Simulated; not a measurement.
# Generalised stacking fault on (112) of a Nb-Li solid solution (54 atoms): cheaper and dearer calculations compared

One fixed geometry of generalised stacking fault on (112) of a Nb-Li solid solution (54 atoms) is solved on a ladder of settings. A setting counts as converged where the r.m.s. difference of forces stays under 1 % of the r.m.s. force.

Main program and level: unnamed code; Kohn-Sham DFT, PBE, PAW (set soft_2), plane waves.

This is a report of a sequence of runs, with most program output left out.

## 1. The starting structure

The cell holds 54 atoms: 30 Nb and 24 Li. Cell: a = 8.820 Å, b = 4.801 Å, c = 25.224 Å, α = 90.0°, β = 85.5°, γ = 90.0°. It derives from Nb and Li. Bcc Nb lattice (a = 3.3949 Å, the value set for the mixture), cell with z along [112], 3 x 1 x 3 periods; the third cell vector is tilted by 0.667 of 1/2<111> (its sense, twinning or antitwinning, isn't checked) and lengthened by 0.2 Å, so the cell holds one fault; displaced by a Gaussian of 0.01 Å; 24 of 54 Nb sites given to Li at random (lattice constant by Vegard's rule between Nb and Li).

What the set-up can't give: The cell is under 6 Å thick along one periodic direction, so every atom has periodic images of itself close by, which move with it. The host structure and its lattice constant were typed by rule, without a check against the phase diagram.

## 2. Plane-wave single point

This run is the reference for what follows, at a cutoff of 420 eV.

input.yaml reads:

```yaml
crystal:
  lattice:
    - [8.82021, 0.0, 0.0]
    - [0.0, 4.80111, 0.0]
    - [1.96003, 0.0, 25.14732]
  atoms:
    - { symbol: Nb, position: [0.44778, 0.99947, 0.99218] }
    - { symbol: Nb, position: [0.11182, 0.00111, 0.99115] }
    - { symbol: Li, position: [0.7807, 0.00176, 0.9917] }
    - { symbol: Nb, position: [0.76679, 0.49721, 0.05379] }
    - { symbol: Nb, position: [0.43294, 0.50134, 0.05439] }
    - { symbol: Li, position: [0.09968, 0.50079, 0.05474] }
    - { symbol: Li, position: [0.8638, 0.00146, 0.10948] }
    - { symbol: Li, position: [0.5298, 0.00013, 0.11046] }
[... 42 atom lines left out ...]
    - { symbol: Nb, position: [0.91328, 0.00062, 0.88076] }
    - { symbol: Nb, position: [0.68073, 0.49809, 0.93645] }
    - { symbol: Li, position: [0.34652, 0.50147, 0.93643] }
    - { symbol: Li, position: [0.01408, 0.50072, 0.93671] }
kpoints:
  mp_grid: { grid: [2, 4, 1] }
hamiltonian:
  xc: pbe
scf:
  occupations: { method: fermi_dirac, width: 0.1 }
output:
  forces: true
  stress: true
  populations: true
  dos:
    method: { smearing: { sigma: 0.1 } }
    de: 0.1
    projected: { site_lists: { Li: [Li], Nb: [Nb] } }
  eigenvalues: true
  write_density: true
  write_potential: true
  volumetric_format: npy
```

Run with:

```sh
$ dft run input.yaml --threads 8 --pin off --max-ram 15872MiB --backend cpu --events-out ev --progress --plain --runs-dir out
```

Wall time 27 s (8 threads of Intel Xeon Platinum 8488C (Sapphire Rapids), shared host); peak memory 5.7 GiB; 3.5 min of CPU time.

Numbers from this run:

```yaml
free_energy: -141452.9532 eV
free_energy_per_atom: -2619.4991 eV/atom
scf_cycles: 9
pressure: -10.23 GPa
r_m_s_force_component: 0.4855 eV/Å
longest_force: 2.418 eV/Å
fermi_energy: 9.204 eV
levels_partly_filled_by_over_2_per_cent: 140
spilling_of_the_projection: 0.008342
```

The r.m.s. force component of 0.49 eV/Å and the pressure of -10 GPa set the scale for the differences below.

## 3. Support functions low

The cell is solved in localised support functions. The level low gives here a grid of 36×24×108 points and a radius of 4.04 Å.

This step: Kohn-Sham DFT, PBE, PAW (set soft_2), localised support functions (low).

input.yaml, the sections that differ from step 2:

```yaml
scf:
  occupations: { method: fermi_dirac, width: 0.1 }
  eigensolver: { kind: { support_functions: { accuracy: low } } }
  mixing: { beta: 0.2 }
  max_iter: 150
output:
  forces: true
  stress: true
# crystal, kpoints, hamiltonian: as in step 2
```

It took 56 s on 8 threads; peak memory 2.1 GiB.

The program notes that the band table was not solved further than the SCF left it and it switched symmetry off.

Keys that differ from the reference: support_functions.accuracy = "low", scf.max_iter = 150 and scf.mixing.beta = 0.2.

Forces differ from the reference by 1.0 meV/Å r.m.s., 0.21 % of their size, well within a tolerance of 1 %; the energy by -0.55 meV/atom. It took 56 s and 16 cycles; the reference's time can't be set against it, since the two runs asked for unlike analyses.

## 4. Functional RPBE

This functional strengthens the gradient correction of exchange, which tends to weaken binding against PBE.

This step: Kohn-Sham DFT, RPBE, PAW (set soft_2), plane waves.

input.yaml, the sections that differ from step 3:

```yaml
hamiltonian:
  xc: rpbe
scf:
  occupations: { method: fermi_dirac, width: 0.1 }
output:
  forces: true
  stress: true
  populations: intrinsic
  dos:
    method: { smearing: { sigma: 0.1 } }
    de: 0.1
    projected: { site_lists: { Li: [Li], Nb: [Nb] } }
  eigenvalues: true
# crystal, kpoints: as in step 3
```

The job ended after 26 s (8 threads; peak memory 5.7 GiB; 3.4 min of CPU time).

Forces differ from the reference by 23 meV/Å r.m.s., 4.7 % of their size; the pressure by +1.7 GPa.

## 5. Dispersion D4

Semilocal functionals miss long-range dispersion, so a term for it is added. Such a term doesn't depend on the density, so the levels stay.

This step: Kohn-Sham DFT, PBE+D4, PAW (set soft_2), plane waves.

input.yaml, the sections that differ from step 4:

```yaml
hamiltonian:
  xc: pbe
  dispersion: d4
output:
  forces: true
  stress: true
  populations: true
  dos:
    method: { smearing: { sigma: 0.08 } }
    de: 0.1
    projected: { site_lists: { Li: [Li], Nb: [Nb] } }
  eigenvalues: true
# crystal, kpoints, scf: as in step 4
```

It took 25 s on 8 threads; peak memory 5.7 GiB; 3.3 min of CPU time.

Forces differ from the reference by 6.6 meV/Å r.m.s., 1.4 % of their size; the pressure by -1.1 GPa.

## 6. Support functions high

With localised support functions most steps grow linearly with size, though the diagonalisation grows faster unless the density matrix is cut; this run measures error and cost at this size. The level high gives here a grid of 48×24×120 points and a radius of 4.83 Å.

This step: Kohn-Sham DFT, PBE, PAW (set soft_2), localised support functions (high).

input.yaml, the sections that differ from step 5:

```yaml
hamiltonian:
  xc: pbe
scf:
  occupations: { method: fermi_dirac, width: 0.1 }
  eigensolver: { kind: { support_functions: { accuracy: high } } }
  mixing: { beta: 0.2 }
  max_iter: 150
output:
  forces: true
  stress: true
# crystal, kpoints: as in step 5
```

Elapsed: 2.5 min, on 8 threads; peak memory 3.7 GiB; 19 min of CPU time.

Keys that differ from the reference: support_functions.accuracy = "high", scf.max_iter = 150 and scf.mixing.beta = 0.2.

Forces differ from the reference by 0.10 meV/Å r.m.s., 0.021 % of their size, well within a tolerance of 1 %; the energy by -0.41 meV/atom. It took 2.5 min and 23 cycles; the reference's time can't be set against it, since the two runs asked for unlike analyses.

## 7. Functional LDA

LDA has no gradient correction and tends to overbind.

This step: Kohn-Sham DFT, LDA, PAW (set soft_2), plane waves.

input.yaml, the sections that differ from step 6:

```yaml
hamiltonian:
  xc: lda
scf:
  occupations: { method: fermi_dirac, width: 0.1 }
output:
  forces: true
  stress: true
  populations: intrinsic
  dos:
    method: { smearing: { sigma: 0.1 } }
    de: 0.1
    projected: { site_lists: { Li: [Li], Nb: [Nb] } }
  eigenvalues: true
# crystal, kpoints: as in step 6
```

It took 25 s on 8 threads; peak memory 5.6 GiB.

Forces differ from the reference by 96 meV/Å r.m.s., 20 % of their size; the pressure by -4.5 GPa.

## 8. Γ point alone

Γ alone is the cheapest sampling; it is sound only if the cell is large enough.

This step: Kohn-Sham DFT, PBE, PAW (set soft_2), plane waves.

input.yaml, the sections that differ from step 7:

```yaml
kpoints:
  mp_grid: { grid: [1, 1, 1] }
hamiltonian:
  xc: pbe
output:
  forces: true
  stress: true
  populations: true
  dos:
    method: { smearing: { sigma: 0.15 } }
    de: 0.1
    projected: { site_lists: { Li: [Li], Nb: [Nb] } }
  eigenvalues: true
# crystal, scf: as in step 7
```

It took 3.8 s on 8 threads; peak memory 1.4 GiB.

Forces differ from the reference by 630 meV/Å r.m.s., 130 % of their size, far over a tolerance of 1 %; the energy by -199 meV/atom and the pressure by -2.1 GPa. The setting is coarser than the default on purpose.

## 9. Cutoff 250 eV

The basis is cut, and this run measures the price in accuracy. It goes from 420 to 250 eV.

input.yaml, the sections that differ from step 8:

```yaml
kpoints:
  mp_grid: { grid: [2, 4, 1] }
output:
  forces: true
  stress: true
  populations: true
  dos:
    method: { smearing: { sigma: 0.08 } }
    de: 0.1
    projected: { site_lists: { Li: [Li], Nb: [Nb] } }
  eigenvalues: true
basis:
  ecutwfc: "250 eV"
# crystal, hamiltonian, scf: as in step 8
```

It took 13 s on 8 threads; peak memory 3.2 GiB; 99 s of CPU time.

The program notes that the cutoff lies under the one recommended for these potentials.

Forces differ from the reference by 20 meV/Å r.m.s., 4.1 % of their size, over a tolerance of 1 %; the energy by +195 meV/atom and the pressure by -0.20 GPa. The setting is coarser than the default on purpose.

## 10. Own harder PAW set (780 eV)

The potentials are swapped, which tests an error that a higher cutoff doesn't remove. Both sets freeze the same number of core electrons. Besides, the cutoff goes from 420 to 780 eV.

This step: Kohn-Sham DFT, PBE, PAW (dft set), plane waves.

input.yaml, the sections that differ from step 9:

```yaml
hamiltonian:
  xc: pbe
  pseudopotentials: { kind: paw, source: dft }
output:
  forces: true
  stress: true
  populations: true
  dos:
    method: { smearing: { sigma: 0.15 } }
    de: 0.1
    projected: { site_lists: { Li: [Li], Nb: [Nb] } }
  eigenvalues: true
# crystal, kpoints, scf: as in step 9
# basis: removed
```

Run time: 87 s. Hardware: 8 threads; peak memory 12 GiB; 11 min of CPU time.

The program notes that it cut back its work space to fit the memory limit.

Keys that differ from the reference: hamiltonian.pseudopotentials.kind = "paw" and hamiltonian.pseudopotentials.source = "dft".

Forces differ from the reference by 0.14 meV/Å r.m.s., 0.028 % of their size. It took 87 s and 12 cycles; the reference's time can't be set against it, since the two runs asked for unlike analyses.

## 11. Other settings

Changed here: hamiltonian.pseudopotentials.kind = "nc" and scf.lower_state_search = "standard".

This step: Kohn-Sham DFT, PBE, norm-conserving pseudopotentials, plane waves.

input.yaml, the sections that differ from step 10:

```yaml
hamiltonian:
  xc: pbe
  pseudopotentials: { kind: nc }
scf:
  occupations: { method: fermi_dirac, width: 0.1 }
  lower_state_search: standard
output:
  forces: true
  stress: true
  populations: intrinsic
  dos:
    method: { smearing: { sigma: 0.15 } }
    de: 0.1
    projected: { site_lists: { Li: [Li], Nb: [Nb] } }
  eigenvalues: true
# crystal, kpoints: as in step 10
```

Run time: 2.4 min. Hardware: 8 threads; peak memory 12 GiB; 18 min of CPU time.

Forces differ from the reference by 0.58 meV/Å r.m.s., 0.12 % of their size. It took 2.4 min and 19 cycles; the reference's time can't be set against it, since the two runs asked for unlike analyses.

## 12. Cost against change

Differences are against the plane-wave reference (Kohn-Sham DFT, PBE, PAW (set soft_2), plane waves), whose r.m.s. force component is 0.485 eV/Å. Energies are set beside the reference only for runs with its functional, potentials and electron count. The program adds a Pulay correction for the finite basis to its stress, so pressure follows the cutoff otherwise than in a code without one. Times are for 8 threads of Intel Xeon Platinum 8488C (Sapphire Rapids), shared host. The reference's time includes the DOS and grids, which some other runs skip.

```tsv
run	Δ force, r.m.s. (meV/Å)	share of r.m.s. force (%)	Δ energy (meV/atom)	Δ pressure (GPa)	cycles	time	host memory (GiB)
reference	-	-	-	-	9	27 s	5.7
support functions low	1.02	0.211	-0.552	0.015	16	56 s	2.1
functional RPBE	22.6	4.66	-	1.71	9	26 s	5.7
dispersion D4	6.64	1.37	-	-1.13	9	25 s	5.7
support functions high	0.103	0.0213	-0.411	-0.0022	23	2.5 min	3.7
functional LDA	95.9	19.8	-	-4.53	9	25 s	5.6
Γ point alone	630	130	-199	-2.06	10	3.8 s	1.4
cutoff 250 eV	20.0	4.12	195	-0.205	9	13 s	3.2
own harder PAW set (780 eV)	0.138	0.0284	-	-0.0011	12	87 s	12
hamiltonian.pseudopotentials.kind = "nc" and scf.lower_state_search = "standard"	0.585	0.121	-	0.0054	19	2.4 min	12
```

## 13. What the reference run shows

The comparisons rest on this run, so its electronic structure is set out here.

Length of the force by element:

```tsv
element	coordination	atoms	mean length of the force (eV/Å)	spread	least	most
Li	all	24	0.205	0.102	0.0599	0.458
Nb	all	30	0.862	0.698	0.118	2.42
```

Density of states as counts of states in windows of 1 eV (from the Fermi level), total and the larger projections:

```tsv
from (eV)	to (eV)	total	Nb d	Nb s	Li s
-18	-6	0.0	0.0	0.0	0.0
-6	-5	0.2	0.0	0.2	0.0
-5	-4	3.9	0.1	3.0	0.7
-4	-3	9.9	1.5	6.1	2.2
-3	-2	34.8	21.8	8.1	4.2
-2	-1	58.6	48.6	4.2	4.5
-1	0	69.7	59.5	3.3	3.8
0	1	52.1	41.4	2.9	2.9
```

The stored curve holds about 177 of the 462 electrons; the rest, give or take the few that broadening carries across the Fermi level, lie in deeper levels below its range.

The levels nearest the highest filled one (over half full), pooled over k-points and spins:

```tsv
level less the highest filled one (eV)	occupation
-0.0178	1.11
-0.0147	1.09
-0.0072	1.06
-0.0018	1.03
-0.0013	1.03
0	1.02
0.0114	0.963
0.0123	0.959
0.0141	0.95
0.0145	0.947
0.0168	0.936
0.0358	0.842
```

(Continued in part 2 of 2.)

[Logs are printed without paths, hosts, clocks, repeated set-up lines and the standing remarks that a program may print on its own settings, such as how far it seeks lower states.]

[Hosts, paths, dates, database ids (printed as entryN), source tags and the programs' standing remarks are cut or masked in the printed files.]
